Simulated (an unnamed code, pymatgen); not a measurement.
**An unknown phase: cell and symmetry from its lines**

The list is the powder pattern of one crystalline phase, taken with neutrons of λ = 1.494 Å. Its formula is LiGaSiSe4. Its calculated density is 4.25 g/cm³.

The pattern is calculated, not measured: kinematic powder neutron diffraction, constant wavelength, bound coherent scattering lengths of natural elements, Lorentz factor 1/(sin² θ cos θ), nuclear scattering alone (pymatgen; no thermal factor). In this Laue class inequivalent planes fall at the same angle; a line is named by one strong member, which may differ between radiations. Listed are all lines between 1° and 40°.

| 2θ (°) | d (Å) | I |
| --- | --- | --- |
| 16.967 | 5.0636 | 3.8 |
| 17.308 | 4.9645 | 24.9 |
| 21.377 | 4.0275 | 1.7 |
| 27.418 | 3.1521 | 100.0 |
| 29.811 | 2.9040 | 6.7 |
| 30.413 | 2.8479 | 17.2 |
| 34.320 | 2.5318 | 7.4 |
| 35.028 | 2.4822 | 0.4 |
| 35.203 | 2.4703 | 16.1 |

Q: What are the crystal system, the lattice parameters and the possible space groups?

A cell with tetragonal axes accounts for every line: 1/d² = (h² + k²)/a² + l²/c². Least squares over the listed lines gives 1/a² = 0.030824 and 1/c² = 0.009750 Å⁻².

```
2θ (°)  1/d² obs  hkl  1/d² calc
16.967   0.03900  002    0.03900
17.308   0.04057  101    0.04057
21.377   0.06165  110    0.06165
27.418   0.10065  112    0.10065
29.811   0.11857  103    0.11858
30.413   0.12330  200    0.12330
34.320   0.15600  004    0.15600
35.028   0.16230  202    0.16230
35.203   0.16387  121    0.16387
```

Cell: a = 5.6958 Å, c = 10.1273 Å; volume 328.6 Å³.

All indices obey h+k+l=2n, so the lattice is body-centred (I). The space group sets no further condition on zones or rows. Absences alone leave I4, I-4, I4/m, I422, I4mm, I-4m2, I-42m and I4/mmm; intensities must choose among them.

Z = ρV/(1.6605 M) = 4.25 × 328.6/(1.6605 × 420.59) = 2.00, so Z = 2.

The structure behind the pattern is LiGaSiSe4 in I-4 (no. 82):

| site | atom | x | y | z |
| --- | --- | --- | --- | --- |
| 8g | Se | 0.7816 | 0.2586 | 0.1177 |
| 2b | Ga | 1/2 | 1/2 | 0 |
| 2c | Si | 0 | 1/2 | 1/4 |
| 2d | Li | 1/2 | 0 | 1/4 |

The structure is made up (other elements in a known structure type) and was relaxed with DFT (PBEsol) in that symmetry; it need not be stable.

Wall times of the underlying runs (LiGaSiSe4), all on 4 threads of Arm Neoverse V1, shared host:

| program | run | level | atoms | k-mesh | cutoff | wall time |
| --- | --- | --- | --- | --- | --- | --- |
| pymatgen | neutron powder pattern | – | – | – | – | 1.5 s |
| unnamed code | cell relaxation | PBEsol | 7 | 7×7×7 | 420 eV | 87 s |

[Logs are printed without paths, hosts, clocks, repeated set-up lines and the standing remarks that a program may print on its own settings, such as how far it seeks lower states.]

[A formula made up here can match a known compound.]
